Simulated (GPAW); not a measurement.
## PtSeS (1T monolayer): sheet polarisability

Wanted: the sheet polarisability of PtSeS (1T monolayer), with cost.

Method: LDA and many-body steps on it, plane waves, in GPAW 26.7.0.

### 1. The starting structure

The cell holds 3 atoms: 1 Pt, 1 S and 1 Se. Its edges and angles: a = 3.585 Å, b = 3.585 Å, c = 13.600 Å, α = 90.0°, β = 90.0°, γ = 120.0°. It derives from PtSeS. Vacuum lies along c.

Coordinates:

```cif
data_structure
_symmetry_space_group_name_H-M 'P 1'
_symmetry_Int_Tables_number 1
_cell_length_a 3.5848
_cell_length_b 3.5848
_cell_length_c 13.6000
_cell_angle_alpha 90.000
_cell_angle_beta 90.000
_cell_angle_gamma 120.000
_cell_volume 151.35
loop_
_atom_site_label
_atom_site_type_symbol
_atom_site_fract_x
_atom_site_fract_y
_atom_site_fract_z
_atom_site_occupancy
Pt1 Pt 0.00000 0.00000 0.50333 1
S2 S 0.33333 0.66667 0.59064 1
Se3 Se 0.66667 0.33333 0.40604 1
```

The structure was relaxed with LDA. The runs that relaxed it are not among those shown. Spin-orbit coupling is left out unless a step names it.

### 2. Empty states on the mesh, 15×15×1 mesh, 82 bands

This step: GPAW 26.7.0; DFT, LDA, plane waves, PAW.

The sums over transitions need many empty states on a uniform mesh; this step solves for them.

run.py

```python
import json
import numpy as np
from gpaw.mpi import world
from gpaw import GPAW

calc = GPAW('gs.gpw').fixed_density(kpts={'size': (15, 15, 1), 'gamma': True},
    nbands=95,
    convergence={'bands': 82},
    update_fermi_level=True,
    txt='nscf.txt')
calc.write('full.gpw', mode='all')
res = {}
kpts = calc.get_ibz_k_points()
res['kpts'] = kpts
res['eigenvalues'] = [calc.get_eigenvalues(kpt=k) for k in range(len(kpts))]
res['n_electrons'] = calc.get_number_of_electrons()

if world.rank == 0:
    with open('result.json', 'w') as f:
        json.dump(res, f, default=lambda x: x.tolist())
```

Command:

```
$ mpirun -n 8 gpaw python run.py
```

Numbers of over 12 decimals in the logs are rounded to 6 here.

The program printed:

```text
Diagonalizing LCAO Hamiltonian
Converting LCAO to pw mode
convergence criteria:
- Maximum integral of absolute [eigenst]ate change: 4e-08 eV^2 / valence electron
maximum number of iterations: 100

SCF iterations
|iter     |     time |      energy | eigst |  dens |
|iter:   1|  |             | +3.78 |       |
|iter:   2|  |             | +2.51 |       |
|iter:   3|  |             | +1.42 |       |
[...]
|iter:  11|  |             | -6.58 |       |
|iter:  12|  |             | -7.07 |       |
|iter:  13|  |             | -7.55c|       |
SCF steps: 13
  __  _  _
 | _ |_)|_||  |
 |__||  | ||/\| - 26.7.0

Input parameters:
  mode=PW(ecut=450.000000),
  convergence={'bands': 82},
  gpts=array([18, 18, 70]),
  kpts=MonkhorstPack(size=(15, 15, 1), gamma=True),
  maxiter=100,
  nbands=95,
  occupations=Occupations(name='fermi-dirac', width=0.001, fixmagmom=False),
  parallel={},
  xc=XC(name='LDA')
# Writing to full.gpw (mode='all')
  [... matrices ...]

timing:  # [seconds]
  Total: 0.172  # ━━━━━━━━━━━━━━━━━━━━━━━━━━━━━━━━━━━━━━━━━━━━━━━━━━━━━━━━━━━
```

Run time: 57 s. Hardware: 8 MPI ranks of Arm Neoverse V1, shared host; peak memory 1.5 GiB.

This step gave:

| Property | Result |
| --- | --- |
| gap | 1.559 eV |
| k of the valence top | 0.2667, -0.1333, 0 |
| k of the conduction bottom | 0.2667, 0, 0 |
| least direct gap | 1.641 eV |
| k points computed | 27 |
| lowest point of the top converged band, above the valence top | 32.85 eV |

On this mesh the gap is 1.559 eV.

### 3. RPA response

The response function is computed on a frequency grid, with local fields up to the given cutoff.

This step: linear response, RPA, on LDA, plane waves, PAW.

run.py

```python
import json
import numpy as np
from gpaw.mpi import world
from gpaw.response.df import DielectricFunction

df = DielectricFunction('full.gpw',
    ecut=50,
    nbands=82,
    eta=0.2,
    frequencies={'type': 'nonlinear', 'domega0': 0.05, 'omega2': 10.0},
    intraband=False,
    truncation='2D',
    txt='df.txt')
res = {'optical': {}, 'eels': []}
for d in 'x':
    y0, y = df.get_polarizability(direction=d, xc='RPA', filename=None)
    res['optical'][d] = [y0.real, y0.imag, y.real, y.imag]
res['w'] = df.get_frequencies()
for q_c in [[0.0666666667, 0, 0], [0.2, 0, 0], [0.4666666667, 0, 0], [0.8, 0, 0], [1.2, 0, 0]]:
    res['eels'].append(df.get_eels_spectrum(q_c=q_c, xc='RPA', filename=None))

if world.rank == 0:
    with open('result.json', 'w') as f:
        json.dump(res, f, default=lambda x: x.tolist())
```

Command:

```
$ mpirun -n 8 gpaw python run.py
```

The program printed:

```text
Using integrator: PointIntegrator
NonLinearFrequencyDescriptor(from 0.000 to 88.113 eV, 380 points)
Nonperiodic BCs:  [False False  True]
Using integrator: PointIntegrator
NonLinearFrequencyDescriptor(from 0.000 to 88.113 eV, 380 points)
Nonperiodic BCs:  [False False  True]

Calculating chi0 body with:
    Ground state adapter containing:
    Number of spins: 1
    Number of kpoints: 225
    Number of irreducible kpoints: 27
    Number of completely occupied states: 14
    Number of partially occupied states: 14
    Occupied states memory: 4.844970703125 M / cpu

    Linear response parametrization:
    q_c: [0.0, 0.0, 0.0]
    Number of frequency points: 380
    Planewave cutoff: 50.0
    Number of bands: 82
    Number of planewaves: 111
    Broadening (eta): 0.2
    comm.size: 8
    kncomm.size: 8
    blockcomm.size: 1

    Memory estimate of potentially large arrays:
        chi0_wGG: 71.441345 M / cpu
Integrating chi0 body.

Symmetries of q_c:
    Direct symmetries (Uq -> q): 6
    Indirect symmetries (TUq -> q): 6
In total 12 allowed symmetries.

  [... matrices ...]
27 groups of equivalent kpoints. 88.0% reduction.

Integral kind: spectral function

Calculating chi0 optical extensions with:
    Ground state adapter containing:
    Number of spins: 1
    Number of kpoints: 225
    Number of irreducible kpoints: 27
    Number of completely occupied states: 14
    Number of partially occupied states: 14
    Occupied states memory: 4.844970703125 M / cpu

    Linear response parametrization:
    Number of frequency points: 380
    Planewave cutoff: 50.0
    Number of bands: 82
    Number of planewaves: 111
    Broadening (eta): 0.2
Integrating chi0 head and wings.

Symmetries of q_c:
    Direct symmetries (Uq -> q): 6
    Indirect symmetries (TUq -> q): 6
In total 12 allowed symmetries.

  [... matrices ...]
27 groups of equivalent kpoints. 88.0% reduction.

Integral kind: spectral function wings

Calculating chi0 body with:
    Ground state adapter containing:
    Number of spins: 1
    Number of kpoints: 225
    Number of irreducible kpoints: 27
    Number of completely occupied states: 14
    Number of partially occupied states: 14
    Occupied states memory: 4.844970703125 M / cpu

    Linear response parametrization:
    q_c: [0.0666666667, 0.0, 0.0]
    Number of frequency points: 380
    Planewave cutoff: 50.0
    Number of bands: 82
    Number of planewaves: 109
    Broadening (eta): 0.2
    comm.size: 8
    kncomm.size: 8
    blockcomm.size: 1

    Memory estimate of potentially large arrays:
        chi0_wGG: 68.890076 M / cpu
Integrating chi0 body.

Symmetries of q_c:
    Direct symmetries (Uq -> q): 2
    Indirect symmetries (TUq -> q): 0
In total 2 allowed symmetries.

  [... matrices ...]
120 groups of equivalent kpoints. 46.666667% reduction.

Integral kind: spectral function

[... 4 further calls ...]
```

It took 95 s on 8 MPI ranks; peak memory 4 GiB; 7.6 min of CPU time.

Numbers from this step:

```
static polarisability of the sheet (Å) : 6.375
the same without local fields          : 7.132
```

The static value is 6.38.

The Im polarisability of the sheet has structure finer than the step of the table below, so its rows give means over 1 eV, whole bins alone (the curve runs from 0 to 39.8 eV). Peaks (eV: height): xx, no local fields 2.0: 10.6, 6.6: 3.76; xx, local fields 2.0: 9.05, 7.0: 3.75.

RPA, broadening 0.2 eV. Im polarisability of the sheet against photon energy; means over each step:

```tsv
photon energy (eV)	xx, no local fields (Å)	xx, local fields (Å)
1	1.25	1.05
2	8.42	7.23
3	6.52	5.77
4	3.73	3.66
5	2.26	2.28
6	2.71	2.53
7	3.44	3.46
8	2.03	2.04
9	1.20	1.09
10	1.27	1.03
11	1.32	1.02
12	1.54	1.21
13	1.24	1.08
14	0.872	0.739
15	0.668	0.572
16	0.471	0.538
17	0.359	0.459
18	0.272	0.343
19	0.221	0.274
20	0.176	0.238
21	0.143	0.196
22	0.131	0.177
23	0.115	0.159
24	0.102	0.142
25	0.0928	0.124
26	0.0907	0.114
27	0.0834	0.104
28	0.0702	0.0896
29	0.0660	0.0850
30	0.0604	0.0766
31	0.0537	0.0700
32	0.0478	0.0612
33	0.0447	0.0547
34	0.0413	0.0507
35	0.0357	0.0459
36	0.0286	0.0395
37	0.0227	0.0335
38	0.0180	0.0307
39	0.0114	0.0260
```

### 4. RPA response, local-field cutoff (15×15×1 mesh, 82 bands, screening to 15 eV, broadening 0.2 eV)

Edit run.py of step 3 so:

```diff
@@ -6,3 +6,3 @@
 df = DielectricFunction('full.gpw',
-    ecut=50,
+    ecut=15,
     nbands=82,
@@ -18,3 +18,3 @@
 res['w'] = df.get_frequencies()
-for q_c in [[0.0666666667, 0, 0], [0.2, 0, 0], [0.4666666667, 0, 0], [0.8, 0, 0], [1.2, 0, 0]]:
+for q_c in [[0.4666666667, 0, 0]]:
     res['eels'].append(df.get_eels_spectrum(q_c=q_c, xc='RPA', filename=None))
```

Command:

```
$ mpirun -n 8 gpaw python run.py
```

The program printed:

```text
Using integrator: PointIntegrator
NonLinearFrequencyDescriptor(from 0.000 to 88.113 eV, 380 points)
Nonperiodic BCs:  [False False  True]
Using integrator: PointIntegrator
NonLinearFrequencyDescriptor(from 0.000 to 88.113 eV, 380 points)
Nonperiodic BCs:  [False False  True]

Calculating chi0 body with:
    Ground state adapter containing:
    Number of spins: 1
    Number of kpoints: 225
    Number of irreducible kpoints: 27
    Number of completely occupied states: 14
    Number of partially occupied states: 14
    Occupied states memory: 4.844970703125 M / cpu

    Linear response parametrization:
    q_c: [0.0, 0.0, 0.0]
    Number of frequency points: 380
    Planewave cutoff: 15.0
    Number of bands: 82
    Number of planewaves: 9
    Broadening (eta): 0.2
    comm.size: 8
    kncomm.size: 8
    blockcomm.size: 1

    Memory estimate of potentially large arrays:
        chi0_wGG: 0.469666 M / cpu
Integrating chi0 body.

Symmetries of q_c:
    Direct symmetries (Uq -> q): 6
    Indirect symmetries (TUq -> q): 6
In total 12 allowed symmetries.

  [... matrices ...]
27 groups of equivalent kpoints. 88.0% reduction.

Integral kind: spectral function

Calculating chi0 optical extensions with:
    Ground state adapter containing:
    Number of spins: 1
    Number of kpoints: 225
    Number of irreducible kpoints: 27
    Number of completely occupied states: 14
    Number of partially occupied states: 14
    Occupied states memory: 4.844970703125 M / cpu

    Linear response parametrization:
    Number of frequency points: 380
    Planewave cutoff: 15.0
    Number of bands: 82
    Number of planewaves: 9
    Broadening (eta): 0.2
Integrating chi0 head and wings.

Symmetries of q_c:
    Direct symmetries (Uq -> q): 6
    Indirect symmetries (TUq -> q): 6
In total 12 allowed symmetries.

  [... matrices ...]
27 groups of equivalent kpoints. 88.0% reduction.

Integral kind: spectral function wings

Calculating chi0 body with:
    Ground state adapter containing:
    Number of spins: 1
    Number of kpoints: 225
    Number of irreducible kpoints: 27
    Number of completely occupied states: 14
    Number of partially occupied states: 14
    Occupied states memory: 4.844970703125 M / cpu

    Linear response parametrization:
    q_c: [0.4666666667, 0.0, 0.0]
    Number of frequency points: 380
    Planewave cutoff: 15.0
    Number of bands: 82
    Number of planewaves: 24
    Broadening (eta): 0.2
    comm.size: 8
    kncomm.size: 8
    blockcomm.size: 1

    Memory estimate of potentially large arrays:
        chi0_wGG: 3.33984375 M / cpu
Integrating chi0 body.

Symmetries of q_c:
    Direct symmetries (Uq -> q): 2
    Indirect symmetries (TUq -> q): 0
In total 2 allowed symmetries.

  [... matrices ...]
120 groups of equivalent kpoints. 46.666667% reduction.

Integral kind: spectral function
```

It took 56 s on 8 MPI ranks; peak memory 2.6 GiB.

Numbers from this step:

* static polarisability of the sheet (Å): 7.132
* the same without local fields: 7.132

The static value is 7.13.

### 5. RPA response, fewer bands (15×15×1 mesh, 16 bands, screening to 50 eV, broadening 0.2 eV)

Edit run.py of step 4 so:

```diff
@@ -6,4 +6,4 @@
 df = DielectricFunction('full.gpw',
-    ecut=15,
-    nbands=82,
+    ecut=50,
+    nbands=16,
     eta=0.2,
@@ -18,3 +18,3 @@
 res['w'] = df.get_frequencies()
-for q_c in [[0.4666666667, 0, 0]]:
+for q_c in []:
     res['eels'].append(df.get_eels_spectrum(q_c=q_c, xc='RPA', filename=None))
```

Command:

```
$ mpirun -n 8 gpaw python run.py
```

The program printed:

```text
Using integrator: PointIntegrator
NonLinearFrequencyDescriptor(from 0.000 to 56.337 eV, 339 points)
Nonperiodic BCs:  [False False  True]
Using integrator: PointIntegrator
NonLinearFrequencyDescriptor(from 0.000 to 56.337 eV, 339 points)
Nonperiodic BCs:  [False False  True]

Calculating chi0 body with:
    Ground state adapter containing:
    Number of spins: 1
    Number of kpoints: 225
    Number of irreducible kpoints: 27
    Number of completely occupied states: 14
    Number of partially occupied states: 14
    Occupied states memory: 4.844970703125 M / cpu

    Linear response parametrization:
    q_c: [0.0, 0.0, 0.0]
    Number of frequency points: 339
    Planewave cutoff: 50.0
    Number of bands: 16
    Number of planewaves: 111
    Broadening (eta): 0.2
    comm.size: 8
    kncomm.size: 8
    blockcomm.size: 1

    Memory estimate of potentially large arrays:
        chi0_wGG: 63.733200 M / cpu
Integrating chi0 body.

Symmetries of q_c:
    Direct symmetries (Uq -> q): 6
    Indirect symmetries (TUq -> q): 6
In total 12 allowed symmetries.

  [... matrices ...]
27 groups of equivalent kpoints. 88.0% reduction.

Integral kind: spectral function

Calculating chi0 optical extensions with:
    Ground state adapter containing:
    Number of spins: 1
    Number of kpoints: 225
    Number of irreducible kpoints: 27
    Number of completely occupied states: 14
    Number of partially occupied states: 14
    Occupied states memory: 4.844970703125 M / cpu

    Linear response parametrization:
    Number of frequency points: 339
    Planewave cutoff: 50.0
    Number of bands: 16
    Number of planewaves: 111
    Broadening (eta): 0.2
Integrating chi0 head and wings.

Symmetries of q_c:
    Direct symmetries (Uq -> q): 6
    Indirect symmetries (TUq -> q): 6
In total 12 allowed symmetries.

  [... matrices ...]
27 groups of equivalent kpoints. 88.0% reduction.

Integral kind: spectral function wings
```

It took 13 s on 8 MPI ranks; peak memory 3.2 GiB.

Numbers from this step:

```yaml
static_polarisability_of_the_sheet_a: 5.452
the_same_without_local_fields: 5.988
```

### 6. RPA response, scissors (15×15×1 mesh, 82 bands, screening to 50 eV, broadening 0.2 eV)

Edit run.py of step 5 so:

```diff
@@ -7,3 +7,3 @@
     ecut=50,
-    nbands=16,
+    nbands=82,
     eta=0.2,
@@ -12,2 +12,3 @@
     truncation='2D',
+    eshift=1.0,
     txt='df.txt')
```

Command:

```
$ mpirun -n 8 gpaw python run.py
```

The program printed:

```text
Using integrator: PointIntegrator
NonLinearFrequencyDescriptor(from 0.000 to 88.113 eV, 380 points)
Nonperiodic BCs:  [False False  True]
Using integrator: PointIntegrator
NonLinearFrequencyDescriptor(from 0.000 to 88.113 eV, 380 points)
Nonperiodic BCs:  [False False  True]

Calculating chi0 body with:
    Ground state adapter containing:
    Number of spins: 1
    Number of kpoints: 225
    Number of irreducible kpoints: 27
    Number of completely occupied states: 14
    Number of partially occupied states: 14
    Occupied states memory: 4.844970703125 M / cpu

[...]
Number of spins: 1
    Number of kpoints: 225
    Number of irreducible kpoints: 27
    Number of completely occupied states: 14
    Number of partially occupied states: 14
    Occupied states memory: 4.844970703125 M / cpu

    Linear response parametrization:
    Number of frequency points: 380
    Planewave cutoff: 50.0
    Number of bands: 82
    Number of planewaves: 111
    Broadening (eta): 0.2
Integrating chi0 head and wings.

Symmetries of q_c:
    Direct symmetries (Uq -> q): 6
    Indirect symmetries (TUq -> q): 6
In total 12 allowed symmetries.

  [... matrices ...]
27 groups of equivalent kpoints. 88.0% reduction.

Integral kind: spectral function wings
```

The job ended after 13 s (8 MPI ranks; peak memory 3.6 GiB).

This step gave:

| Item | Value |
| --- | --- |
| static polarisability of the sheet (Å) | 4.814 |
| the same without local fields | 5.301 |

The static value is 4.81.

The Im polarisability of the sheet has structure finer than the step of the table below, so its rows give means over 2 eV, whole bins alone (the curve runs from 0 to 39.8 eV). Peaks (eV: height): xx, no local fields 3.0: 10.6, 7.6: 3.77; xx, local fields 3.0: 9.16, 8.0: 3.77.

RPA, broadening 0.2 eV. Im polarisability of the sheet against photon energy; means over each step:

```tsv
photon energy (eV)	xx, no local fields (Å)	xx, local fields (Å)
2	2.64	2.25
4	6.68	6.03
6	2.50	2.51
8	3.12	3.10
10	1.32	1.21
12	1.38	1.08
14	1.23	1.04
16	0.670	0.605
18	0.359	0.456
20	0.222	0.283
22	0.146	0.202
24	0.116	0.163
26	0.0942	0.128
28	0.0823	0.105
30	0.0659	0.0858
32	0.0541	0.0712
34	0.0447	0.0562
36	0.0358	0.0467
38	0.0230	0.0348
```

### 7. RPA response, q off the mesh (15×15×1 mesh, 82 bands, screening to 30 eV, broadening 0.2 eV)

Edit run.py of step 6 so:

```diff
@@ -6,3 +6,3 @@
 df = DielectricFunction('full.gpw',
-    ecut=50,
+    ecut=30,
     nbands=82,
@@ -12,3 +12,2 @@
     truncation='2D',
-    eshift=1.0,
     txt='df.txt')
@@ -19,3 +18,3 @@
 res['w'] = df.get_frequencies()
-for q_c in []:
+for q_c in [[0.137, 0, 0]]:
     res['eels'].append(df.get_eels_spectrum(q_c=q_c, xc='RPA', filename=None))
```

Command:

```
$ mpirun -n 8 gpaw python run.py
```

The program printed:

```text
Using integrator: PointIntegrator
NonLinearFrequencyDescriptor(from 0.000 to 88.113 eV, 380 points)
Nonperiodic BCs:  [False False  True]
Using integrator: PointIntegrator
NonLinearFrequencyDescriptor(from 0.000 to 88.113 eV, 380 points)
Nonperiodic BCs:  [False False  True]

Calculating chi0 body with:
    Ground state adapter containing:
    Number of spins: 1
    Number of kpoints: 225
    Number of irreducible kpoints: 27
    Number of completely occupied states: 14
    Number of partially occupied states: 14
    Occupied states memory: 4.844970703125 M / cpu

[...]
Number of frequency points: 380
    Planewave cutoff: 30.0
    Number of bands: 82
    Number of planewaves: 61
    Broadening (eta): 0.2
    comm.size: 8
    kncomm.size: 8
    blockcomm.size: 1

    Memory estimate of potentially large arrays:
        chi0_wGG: 21.575623 M / cpu
Integrating chi0 body.

Symmetries of q_c:
    Direct symmetries (Uq -> q): 2
    Indirect symmetries (TUq -> q): 0
In total 2 allowed symmetries.

  [... matrices ...]
120 groups of equivalent kpoints. 46.666667% reduction.

Integral kind: spectral function

--- the script ended with ---
ValueError: Requested k-point is not on the grid. Please check that your q-points of interest are commensurate with the k-point grid.
```

Wall time 33 s (8 MPI ranks); peak memory 2.9 GiB.

The run stopped with an error after 33 s.

The program's words: ValueError: Requested k-point is not on the grid. Please check that your q-points of interest are commensurate with the k-point grid.

The fault put into this input: q off the mesh.

### 8. The runs together

Times are wall times on 8 MPI ranks of Arm Neoverse V1, shared host, good to a factor of about two.

The polarisability of a sheet is α = (ε − 1) L / 4π, with L the height of the cell, and does not depend on L.

```tsv
run	static polarisability (Å)	without local fields	time
RPA response	6.38	7.13	95 s
RPA response, local-field cutoff (15×15×1 mesh, 82 bands, screening to 15 eV, broadening 0.2 eV)	7.13	7.13	56 s
RPA response, fewer bands (15×15×1 mesh, 16 bands, screening to 50 eV, broadening 0.2 eV)	5.45	5.99	13 s
RPA response, scissors (15×15×1 mesh, 82 bands, screening to 50 eV, broadening 0.2 eV)	4.81	5.30	13 s
```

### 9. Outcome

| Item | Value |
| --- | --- |
| RPA response | static polarisability (Å) 6.38 |
| RPA response, local-field cutoff (15×15×1 mesh, 82 bands, screening to 15 eV, broadening 0.2 eV) | static polarisability (Å) 7.13 |
| RPA response, fewer bands (15×15×1 mesh, 16 bands, screening to 50 eV, broadening 0.2 eV) | static polarisability (Å) 5.45 |
| RPA response, scissors (15×15×1 mesh, 82 bands, screening to 50 eV, broadening 0.2 eV) | static polarisability (Å) 4.81 |

In the optical limit the electronic static polarisability (Å) is 6.38, against 7.13 without local fields. RPA response, local-field cutoff (15×15×1 mesh, 82 bands, screening to 15 eV, broadening 0.2 eV): static polarisability (Å) = 7.13. RPA response, fewer bands (15×15×1 mesh, 16 bands, screening to 50 eV, broadening 0.2 eV): static polarisability (Å) = 5.45. RPA response, scissors (15×15×1 mesh, 82 bands, screening to 50 eV, broadening 0.2 eV): static polarisability (Å) = 4.81. ε(0) converges slowly with a Γ-centred mesh, and this one is not shown settled. Unless a shift is named, the levels are those of the density functional, and only a kernel with a long-range part can bind an exciton.

[Paths, hosts, dates, memory and timing lines, banners, echoed tables and standing remarks are left out of the program output.]

[Logs are printed without paths, hosts, clocks, repeated set-up lines and the standing remarks that a program may print on its own settings, such as how far it seeks lower states.]

[Runs of the session that timed out or met a known fault of the program may be left out.]

[Hosts, paths, dates, database ids (printed as entryN), source tags and the programs' standing remarks are cut or masked in the printed files.]
